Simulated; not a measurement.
# Simulated STM of Au(110)-(2x1)-Na surface alloy, part 2 of 3

Wanted: filled- and empty-state images of Au(110)-(2x1)-Na surface alloy.

Plane-wave DFT, PBE-D3(BJ), built-in PAW (the session's first sound run).

So far, work function, upper face (eV): step 2 (relaxing the slab) 3.04.

### 3. Images and spectra

This step: plane-wave DFT, PBE-D3(BJ), built-in PAW; Tersoff-Hamann images.

In the Tersoff-Hamann model the current follows the density of the states between the Fermi level and the bias, at the tip's place. That density is a faint tail, so the mesh is dense, empty bands are added and converged tightly, and narrow windows give the spectrum.

The input, input.yaml:

```yaml
crystal:
  lattice:
    - [4.08, 0.0, 0.0]
    - [0.0, 5.7699913345, 0.0]
    - [0.0, 0.0, 23.5499913345]
  atoms:
    - { symbol: Au, position: [0.0, 0.0, 0.3609343154] }
    - { symbol: Au, position: [0.0, 0.5, 0.3609343154] }
    - { symbol: Au, position: [0.5, 0.25, 0.4221868999] }
    - { symbol: Au, position: [0.5, 0.75, 0.4221868999] }
    - { symbol: Au, position: [0.0, 0.0, 0.4826126068] }
    - { symbol: Au, position: [0.0, 0.5, 0.4900609484] }
    - { symbol: Au, position: [0.5, 0.2556548123, 0.5518879392] }
    - { symbol: Au, position: [0.5, 0.7443451877, 0.5518879392] }
    - { symbol: Au, position: [0.0, 0.0, 0.6021806668] }
    - { symbol: Na, position: [0.0, 0.5, 0.627457988] }
kpoints:
  mp_grid: { grid: [14, 10, 1] }
hamiltonian:
  xc: pbe
  dispersion: d3bj
scf:
  occupations: { method: fermi_dirac, width: 0.05 }
  convergence: { dr2_threshold: 1.0e-09 }
  n_extra_bands: 22
efield:
  axis: 3
  dipole_correction: true
  ramp_position: 0.97
  ramp_width: 0.06
output:
  band_densities:
    - { e_range: [-0.2, 0] }
    - { e_range: [-0.7, 0] }
    - { e_range: [-1.5, 0] }
    - { e_range: [0, 0.2] }
    - { e_range: [0, 0.7] }
    - { e_range: [0, 1.5] }
    - { e_range: [-2.0, -1.8] }
    - { e_range: [-1.8, -1.6] }
    - { e_range: [-1.6, -1.4] }
    - { e_range: [-1.4, -1.2] }
    - { e_range: [-1.2, -1.0] }
    - { e_range: [-1.0, -0.8] }
    - { e_range: [-0.8, -0.6] }
    - { e_range: [-0.6, -0.4] }
    - { e_range: [-0.4, -0.2] }
    - { e_range: [0.2, 0.4] }
    - { e_range: [0.4, 0.6] }
    - { e_range: [0.6, 0.8] }
    - { e_range: [0.8, 1.0] }
    - { e_range: [1.0, 1.2] }
    - { e_range: [1.2, 1.4] }
    - { e_range: [1.4, 1.6] }
    - { e_range: [1.6, 1.8] }
    - { e_range: [1.8, 2.0] }
  band_residual_tolerance: 0.0001
  dos: { projected: true, e_range: [-5, 4] }
  write_potential: true
  write_density: true
  volumetric_format: npy
```

The run is started by

```sh
> dft run input.yaml --threads 4 --pin off --max-ram 6144MiB --backend cpu --events-out ev --progress --plain --runs-dir out
```

Numbers of over 12 decimals in the logs are rounded to 6 here.

Output:

```text
[...]
Crystal: 10 atoms, lattice volume = 554.404 Å³
Basis set: ecut = 420 eV, 10853 PW (Γ)
Bands: 112, of which v1, the nominal top of the filled ones, is band 90 counted from 1 (89 counted from 0)
Symmetry: 4 space group operations
[...]
k-points: 48 of 140
[...]
SCF iter   1: F=—  HF=-119833.188769 eV  |F-HF|=—  |Δ(HF+E_count)|=         —  Δρ=2.41e-3  dr2=5.85e-1  ethr=1.77e-3  p=0.169 e·Å  D=5.52e-2 V/Å  ΔV_dip=-1.30 eV  dr2_dipole=2.55e-1  V_vac-E_F(+/−)=3.25/4.55 eV  ⟨swp⟩=6.8  Hψ=21921  notcnv=0  defer=362
[...]
SCF iter  10: F=-119833.172725 eV  HF=-119833.172725 eV  |F-HF|=2.18e-10  |Δ(HF+E_count)|=   1.54e-9  Δρ=1.40e-7  dr2=1.76e-10  ethr=1.00e-12  p=0.251 e·Å  D=8.18e-2 V/Å  ΔV_dip=-1.93 eV  dr2_dipole=1.04e-11  V_vac-E_F(+/−)=3.03/4.95 eV  ⟨swp⟩=20.1  Hψ=25650  notcnv=0
SCF 1 converged in 10 iterations: F = -119833.172725 eV  dr2 = 1.76e-10
[...]
WARN: The output density's exchange-correlation potential varies sharply where the density is thin. Do not read a vacuum level from v_tot or v_xc, or from such a field of the output density. On a cell that repeats whose density bears no net charge and no dipole along the vacuum's axis use v_es (v_loc + v_h of the components); under efield.dipole_correction with no amplitude use v_es + v_field, which holds any externa [...]
SCF converged after 10 iterations
Free energy (F): -119833.172725 eV
[...]
Internal energy: -119833.152693 eV  (E = F + TS)
E sigma→0 (E₀):  -119833.162709 eV
Entropy (-TS):   -0.020032 eV (-2.003 meV/atom)
Fermi energy:    3.081187 eV
Dipole field:    D = 0.081775 V/Å  (p = 0.250545 e·Å, saw-weighted, corrected)
Work function:   Φ+ = 3.0258 eV   Φ− = 4.9516 eV
[...]
--- Band table (eV; the first three rows and the last of 48) ---
  k-point 0: bands = [... 86 lower, 1.5720, 1.6397, 2.8949, 3.1928, 3.5723, 3.7840, 4.0983, 5.0071, ... 18 higher]
  k-point 1: bands = [... 86 lower, 1.5444, 1.6372, 2.3044, 2.7811, 3.5221, 4.1253, 4.6274, 4.9934, ... 18 higher]
  k-point 2: bands = [... 86 lower, 1.4689, 1.5201, 1.7672, 1.9490, 3.5773, 4.0677, 5.0307, 5.6697, ... 18 higher]
  k-point 47: bands = [... 86 lower, 1.6151, 1.7252, 1.8381, 2.7905, 2.9836, 3.2111, 3.5789, 4.2583, ... 18 higher]
--- Band densities, each state counted as filled ---
  window                                       electrons  max residual (eV)  cut levels
  e_range: [-0.2, 0]                            0.342857             3.1e-6           0
  e_range: [-0.7, 0]                            1.771429             3.1e-6           0
  e_range: [-1.5, 0]                            4.614286             3.1e-6           0
  e_range: [0, 0.2]                             0.700000             1.9e-5           0
  e_range: [0, 0.7]                             2.385714             5.0e-5           0
  e_range: [0, 1.5]                             5.357143             5.0e-5           0
  e_range: [-2, -1.8]                           4.371429             1.5e-6           0
  e_range: [-1.8, -1.6]                         2.342857             2.4e-6           0
  e_range: [-1.6, -1.4]                         1.014286             2.6e-6           0
  e_range: [-1.4, -1.2]                         0.614286             1.2e-6           0
  e_range: [-1.2, -1]                           0.657143             2.4e-6           0
  e_range: [-1, -0.8]                           0.471429             2.5e-6           0
  e_range: [-0.8, -0.6]                         0.828571             2.6e-6           0
  e_range: [-0.6, -0.4]                         0.500000             2.7e-6           0
  e_range: [-0.4, -0.2]                         0.671429             2.7e-6           0
  e_range: [0.2, 0.4]                           0.600000             1.6e-5           0
  e_range: [0.4, 0.6]                           0.771429             5.0e-5           0
  e_range: [0.6, 0.8]                           0.657143             4.6e-5           0
  e_range: [0.8, 1]                             0.657143             4.3e-5           0
  e_range: [1, 1.2]                             0.857143             3.4e-5           0
  e_range: [1.2, 1.4]                           0.657143             2.6e-5           0
  e_range: [1.4, 1.6]                           0.814286             3.5e-5           0
  e_range: [1.6, 1.8]                           0.728571             3.0e-5           0
  e_range: [1.8, 2]                             0.371429             3.4e-5           0
```

Wall time 51 s (4 threads of Intel Xeon 6975P-C (Granite Rapids), shared host); peak memory 3.5 GiB; 3.4 min of CPU time.

Numbers from this step:

* energy at zero smearing: -119833.1627 eV
* work function, upper face: 3.026 eV
* work function, lower face: 4.952 eV
* dipole along the normal: 0.2505 e·Å
* decay constant at -0.2 V: 1.037 Å⁻¹
* decay constant at -0.7 V: 1.049 Å⁻¹
* decay constant at -1.5 V: 1.049 Å⁻¹
* decay constant at +0.2 V: 1.053 Å⁻¹
* decay constant at +0.7 V: 0.7942 Å⁻¹
* decay constant at +1.5 V: 0.7358 Å⁻¹
* step between the vacuum levels: -1.926 eV

Tip height over the top atom over a1 and a2. Constant current at the density 1.131e-03 e/Å^3, sample bias +1.5 V.

Values in Å, 12 rows by 16 columns, each cell a mean:
```
3.11 3.10 3.07 3.02 2.96 2.89 2.83 2.78 2.77 2.80 2.86 2.93 2.99 3.05 3.09 3.11
3.11 3.10 3.07 3.02 2.97 2.91 2.85 2.80 2.79 2.82 2.87 2.93 2.99 3.05 3.08 3.11
3.11 3.10 3.07 3.03 2.98 2.92 2.87 2.84 2.83 2.85 2.89 2.95 3.00 3.05 3.08 3.10
3.11 3.10 3.07 3.04 3.00 2.95 2.91 2.88 2.88 2.89 2.93 2.97 3.02 3.06 3.09 3.10
3.11 3.10 3.08 3.05 3.01 2.97 2.94 2.91 2.91 2.92 2.95 2.99 3.03 3.06 3.09 3.11
3.12 3.11 3.08 3.05 3.02 2.98 2.95 2.93 2.92 2.94 2.96 3.00 3.04 3.07 3.10 3.11
3.11 3.10 3.08 3.05 3.01 2.98 2.94 2.92 2.92 2.93 2.96 2.99 3.03 3.07 3.09 3.11
3.11 3.10 3.08 3.04 3.00 2.96 2.92 2.89 2.89 2.90 2.94 2.98 3.02 3.06 3.09 3.10
3.11 3.10 3.07 3.03 2.99 2.93 2.89 2.86 2.85 2.87 2.91 2.96 3.01 3.05 3.08 3.10
3.11 3.10 3.07 3.02 2.97 2.91 2.85 2.81 2.81 2.83 2.88 2.94 3.00 3.05 3.08 3.10
3.11 3.10 3.07 3.02 2.96 2.90 2.83 2.79 2.78 2.81 2.86 2.93 2.99 3.05 3.09 3.11
3.12 3.10 3.07 3.02 2.96 2.89 2.82 2.78 2.76 2.79 2.85 2.92 2.99 3.05 3.09 3.11
```
Columns: a1 from 0 to 0.967; rows upwards: a2 from 0 to 0.95.

Tip height over the top atom over a1 and a2. Constant current at the density 1.283e-04 e/Å^3, sample bias +1.5 V.

Ten even steps from '_' (4.41 Å) to '@' (4.56 Å):
```
######****++++==--::::..______________..::::--==++++****####
########****++==----::....__________....::----==++****######
########****++++==----::..............::----==++++****######
%%%%%%####****++++==----::::::::::::::----==++++****####%%%%
%%%%%%%%####****++++==------::::::------==++++****####%%%%%%
@@@@%%%%%%####****++++======------======++++****####%%%%%%@@
@@@@@@@@%%%%####****++++++==========++++++****####%%%%@@@@@@
@@@@@@@@@@%%%%####******++++++++++++++******####%%%%@@@@@@@@
@@@@@@@@@@@@%%%%####******++++++++++******####%%%%@@@@@@@@@@
@@@@@@@@@@@@%%%%####******++++++++++******####%%%%@@@@@@@@@@
@@@@@@@@@@@@%%%%####******++++++++++******####%%%%@@@@@@@@@@
@@@@@@@@@@%%%%####******++++++++++++++******####%%%%@@@@@@@@
@@@@@@@@%%%%####****++++++==========++++++****####%%%%@@@@@@
@@@@%%%%%%####****++++======------======++++****####%%%%%%@@
%%%%%%%%####****++++==------::::::------==++++****####%%%%%%
%%%%%%####****++++==----::::::::::::::----==++++****####%%%%
########****++++==----::..............::----==++++****######
########****++==----::....__________....::----==++****######
######****++++==--::::..______________..::::--==++++****####
######****++++==--::::..______________..::::--==++++****####
```
Columns: a1 from 0 to 0.967; rows upwards: a2 from 0 to 0.95.

Tip height over the top atom over a1 and a2. Constant current at the density 7.005e-07 e/Å^3, sample bias -0.2 V.

Ten even steps from '_' (4.40 Å) to '@' (4.56 Å):
```
@@@@@@@@%%####**++--::::..__________..::::--++**####%%@@@@@@
@@@@@@@@%%####**++==--::..__________..::--==++**####%%@@@@@@
@@@@@@@@%%####**++==--::....______....::--==++**####%%@@@@@@
@@@@@@@@%%####**++==----::..........::----==++**####%%@@@@@@
@@@@@@@@%%####**++++==----::::::::::----==++++**####%%@@@@@@
@@@@@@@@%%%%##****++====--------------====++****##%%%%@@@@@@
@@@@@@@@%%%%####****++======------======++****####%%%%@@@@@@
@@@@@@@@%%%%%%##****++++++==========++++++****##%%%%%%@@@@@@
@@@@@@@@@@%%%%####****++++++======++++++****####%%%%@@@@@@@@
@@@@@@@@@@%%%%####****++++++++==++++++++****####%%%%@@@@@@@@
@@@@@@@@@@%%%%####****++++++======++++++****####%%%%@@@@@@@@
@@@@@@@@%%%%%%##****++++++==========++++++****##%%%%%%@@@@@@
@@@@@@@@%%%%####****++======------======++****####%%%%@@@@@@
@@@@@@@@%%%%##****++====--------------====++****##%%%%@@@@@@
@@@@@@@@%%####**++++==----::::::::::----==++++**####%%@@@@@@
@@@@@@@@%%####**++==----::..........::----==++**####%%@@@@@@
@@@@@@@@%%####**++==--::....______....::--==++**####%%@@@@@@
@@@@@@@@%%####**++==--::..__________..::--==++**####%%@@@@@@
@@@@@@@@%%####**++--::::..__________..::::--++**####%%@@@@@@
@@@@@@@@%%####**++--::....__________....::--++**####%%@@@@@@
```
Columns: a1 from 0 to 0.967; rows upwards: a2 from 0 to 0.95.

Tip height over the top atom over a1 and a2. Constant current at the density 1.717e-04 e/Å^3, sample bias -1.5 V.

Values in Å, 12 rows by 16 columns, each cell a mean:
```
3.18 3.17 3.15 3.12 3.08 3.04 3.01 2.98 2.98 2.99 3.02 3.06 3.10 3.13 3.16 3.17
3.14 3.13 3.11 3.08 3.05 3.01 2.98 2.95 2.95 2.96 2.99 3.03 3.06 3.10 3.12 3.14
3.08 3.07 3.06 3.03 3.00 2.96 2.93 2.91 2.91 2.92 2.95 2.98 3.01 3.04 3.07 3.08
3.01 3.00 2.99 2.96 2.94 2.91 2.88 2.87 2.86 2.87 2.89 2.92 2.95 2.98 3.00 3.01
2.96 2.95 2.94 2.92 2.89 2.87 2.85 2.83 2.83 2.84 2.86 2.88 2.90 2.93 2.95 2.96
2.93 2.93 2.91 2.89 2.87 2.85 2.83 2.82 2.82 2.82 2.84 2.86 2.88 2.90 2.92 2.93
2.95 2.94 2.92 2.90 2.88 2.86 2.84 2.83 2.82 2.83 2.85 2.87 2.89 2.91 2.93 2.94
2.99 2.98 2.97 2.94 2.92 2.89 2.87 2.85 2.85 2.86 2.88 2.90 2.93 2.96 2.98 2.99
3.05 3.04 3.03 3.00 2.97 2.94 2.91 2.89 2.89 2.90 2.92 2.95 2.98 3.01 3.03 3.05
3.12 3.11 3.09 3.06 3.03 2.99 2.96 2.94 2.93 2.95 2.98 3.01 3.05 3.08 3.10 3.12
3.17 3.16 3.14 3.11 3.07 3.03 3.00 2.97 2.97 2.98 3.01 3.05 3.09 3.12 3.15 3.16
3.19 3.18 3.16 3.13 3.09 3.05 3.01 2.99 2.98 3.00 3.03 3.07 3.11 3.14 3.17 3.18
```
Columns: a1 from 0 to 0.967; rows upwards: a2 from 0 to 0.95.

Density over a1 and a2. Constant height 4.5 Å over the top atom, sample bias +0.2 V.

Ten even steps from '_' (0.57 × 1e-6 e/Å³) to '@' (1.22 × 1e-6 e/Å³):
```
@@@@@@@@%%%%%%####****++++++======++++++****####%%%%%%@@@@@@
@@@@%%%%%%%%####****++++==============++++****####%%%%%%%%@@
%%%%%%######****++++++========--========++++++****######%%%%
##**********++++======------------------======++++**********
++++++++++======--------::::::::::::::--------======++++++++
========--------::::::::..............::::::::--------======
------::::::::::..............................::::::::::----
::::::..............______________________..............::::
..............__________________________________............
..........__________________________________________........
..............__________________________________............
::::::..............______________________..............::::
------::::::::::..............................::::::::::----
========--------::::::::..............::::::::--------======
++++++++++======--------::::::::::::::--------======++++++++
##**********++++======------------------======++++**********
%%%%%%######****++++++========--========++++++****######%%%%
@@@@%%%%%%%%####****++++==============++++****####%%%%%%%%@@
@@@@@@@@%%%%%%####****++++++======++++++****####%%%%%%@@@@@@
@@@@@@@@@@%%%%####****++++++++==++++++++****####%%%%@@@@@@@@
```
Columns: a1 from 0 to 0.967; rows upwards: a2 from 0 to 0.95.

Table of local density of states 4 A over the top atom by energy, zero at the Fermi level; values in e/(Å³ eV):

```tsv
energy (eV)	mean over the cell	over Na (atom 10)	over Au (atom 9)
-1.90	2.2e-6	1.3e-6	4.9e-6
-1.70	1.6e-6	1.4e-6	2.3e-6
-1.50	1.2e-5	1.0e-5	1.7e-5
-1.30	1.5e-5	1.4e-5	2.0e-5
-1.10	1.8e-5	1.7e-5	2.3e-5
-0.90	1.4e-5	1.1e-5	2.0e-5
-0.70	1.8e-5	1.5e-5	2.3e-5
-0.50	1.2e-5	1.0e-5	1.5e-5
-0.30	1.2e-5	1.1e-5	1.5e-5
-0.10	1.0e-5	1.1e-5	1.2e-5
0.10	1.2e-5	9.5e-6	1.8e-5
0.30	1.4e-5	1.1e-5	2.1e-5
0.50	1.4e-4	1.3e-4	1.7e-4
0.70	1.8e-4	1.9e-4	2.0e-4
0.90	2.0e-4	2.2e-4	2.2e-4
1.10	2.7e-4	3.2e-4	2.9e-4
1.30	3.1e-4	3.7e-4	3.0e-4
1.50	3.4e-4	3.8e-4	3.9e-4
1.70	3.2e-4	3.5e-4	4.0e-4
1.90	3.2e-4	4.8e-4	2.4e-4
```

States from -0.7 to 0 eV. Planar mean of the window's density against height over the top atom:

```tsv
height over the top atom (Å)	planar mean of the window's density (e/Å³)
1.50	0.00103
1.75	6.6e-4
2.00	4.2e-4
2.25	2.6e-4
2.50	1.6e-4
2.75	9.9e-5
3.00	6.0e-5
3.25	3.6e-5
3.50	2.2e-5
3.75	1.3e-5
4.00	7.6e-6
4.25	4.5e-6
4.50	2.6e-6
4.75	1.5e-6
5.00	9.0e-7
5.25	5.3e-7
5.50	3.1e-7
5.75	1.8e-7
6.00	1.0e-7
6.25	6.0e-8
6.50	3.5e-8
6.75	2.0e-8
7.00	1.2e-8
```

Projected DOS per atom over height of the atomic layer and energy from the Fermi level. Layers: Au2 Au2 Au2 Au2 Au Na from below.

Ten even steps from '_' (0.04 states/eV) to '@' (3.99 states/eV), each cell a mean:
```
____________
____________
____________
____________
____________
____________
____________
____________
____________
____________
____________
____________
____________
::........__
##**++----__
@@++++++**__
##++++##%%__
##==++++%%__
++--++==**__
**++++++**__
++++==****__
==##==**##__
```
Columns: height of the atomic layer (Å) from 8.5 to 14.8 (not evenly spaced); rows upwards: energy from the Fermi level (eV) from -4.97 to 3.92.

Band density in the cb plane at fractional x = 0.000, with atoms of Au and Na within 0.2 Å of it.

Ten steps, logarithmic in the rise over the least value, from '0' (0.00 × 1e-2 Å⁻³) to '9' (2.17 × 1e-2 Å⁻³), each cell a mean:
```
23565775423558855323576555321000000000000000
13444664323468864323465554321000000000000000
12343343323456653223455544321000000000000000
12344433222344443222344443211000000000000000
23445443212335664322233333211000000000000000
23565554311347975332222222211000000000000000
24566776522567976432213421111000000000000000
24676886522567987432214531111000000000000000
24565665411457975432222311211000000000000000
23455544311347875322222222211000000000000000
12344433212334544222334433211000000000000000
12344333222445543222445443221000000000000000
12344454323468764323455554321000000000000000
23455774323468855323466554321000000000000000
23566787522569865324687565421000000000000000
```
Columns run along c (16.0 Å, from fractional 0.28 to 0.95 of the cell), rows up along b (5.8 Å). Atoms in or near the plane, at fractional coordinates: Au at (0.36, 0.00), Au at (0.36, 0.50), Au at (0.48, 0.00), Au at (0.49, 0.50), Au at (0.60, 0.00), Na at (0.63, 0.50).

(Part 2 of 3 ends here.)

[Logs are printed without paths, hosts, clocks, repeated set-up lines and the standing remarks that a program may print on its own settings, such as how far it seeks lower states.]

[Hosts, paths, dates, database ids (printed as entryN), source tags and the programs' standing remarks are cut or masked in the printed files.]
